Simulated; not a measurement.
System: (AlP)2(ZnSe)2 [001] superlattice, started as zinc blende, space group Pmm2.

The structure is orthorhombic, space group Pmm2 (No. 25). Conventional cell: a = 3.913 Å, b = 3.940 Å, c = 11.111 Å, α = 90.00°, β = 90.00°, γ = 90.00°. Nearest to Al lie 2 P at 2.34 Å and 2 Se at 2.47 Å. Al has 4 P at 2.34 to 2.42 Å nearest. Nearest to P lie 4 Al at 2.34 to 2.42 Å. Nearest to P lie 2 Zn at 2.31 Å and 2 Al at 2.34 Å. Nearest to Se lie 4 Zn at 2.38 to 2.50 Å. Nearest to Se lie 2 Al at 2.47 Å and 2 Zn at 2.49 Å. Farther neighbours and most contacts between anions are not listed.

```xyz
8
Lattice="2.7668 2.7668 0.0000 -2.7858 2.7858 0.0000 0.0000 0.0000 11.1110" Properties=species:S:1:pos:R:3 pbc="T T T"
Al    0.0000    0.0000    0.1682
Al   -0.0095    2.7763    2.8505
P     1.3834    1.3834    1.4462
P    -1.3929    1.3929    4.1385
Se    1.3834    1.3834    6.9074
Se   -1.3929    1.3929    9.7869
Zn    0.0000    0.0000    5.3489
Zn   -0.0095    2.7763    8.2418
```

Computed with an electronic-structure code: DFT PBEsol, scalar-relativistic, plane waves, PAW. Run with cutoff 420 eV, 8×8×2 k-mesh, fixed occupations. With the field response the log warns that the k mesh is coarse for the force constants too, so the frequencies may not be converged. The starting cell was built on a prototype and not taken from a measurement, so the phase need not exist.

Q: Give the static dielectric tensor (ions relaxed, fixed cell) at this level of theory.

The orthorhombic system has no axis of order above two, so three different principal values are allowed. Polar modes add to the electronic screening, so the static value lies above ε∞ (8.16 on average), here by 2.75. The principal values of the static dielectric tensor (ions relaxed, fixed cell) are 10.75, 10.90 and 11.08.

Static dielectric tensor (ions relaxed, fixed cell):

```
10.82 -0.08  0.00
-0.08 10.82  0.00
 0.00  0.00 11.08
```

Measured cost: 13 min on 8 threads of Intel Xeon 6975P-C (Granite Rapids), shared host (DFPT phonons and Raman tensors, PBEsol, AlZnPSe, 8 atoms, k-mesh 8×8×2, cutoff 420 eV).

[Logs are printed without paths, hosts, clocks, repeated set-up lines and the standing remarks that a program may print on its own settings, such as how far it seeks lower states.]

[Hosts, paths, dates, database ids (printed as entryN), source tags and the programs' standing remarks are cut or masked in the printed files.]
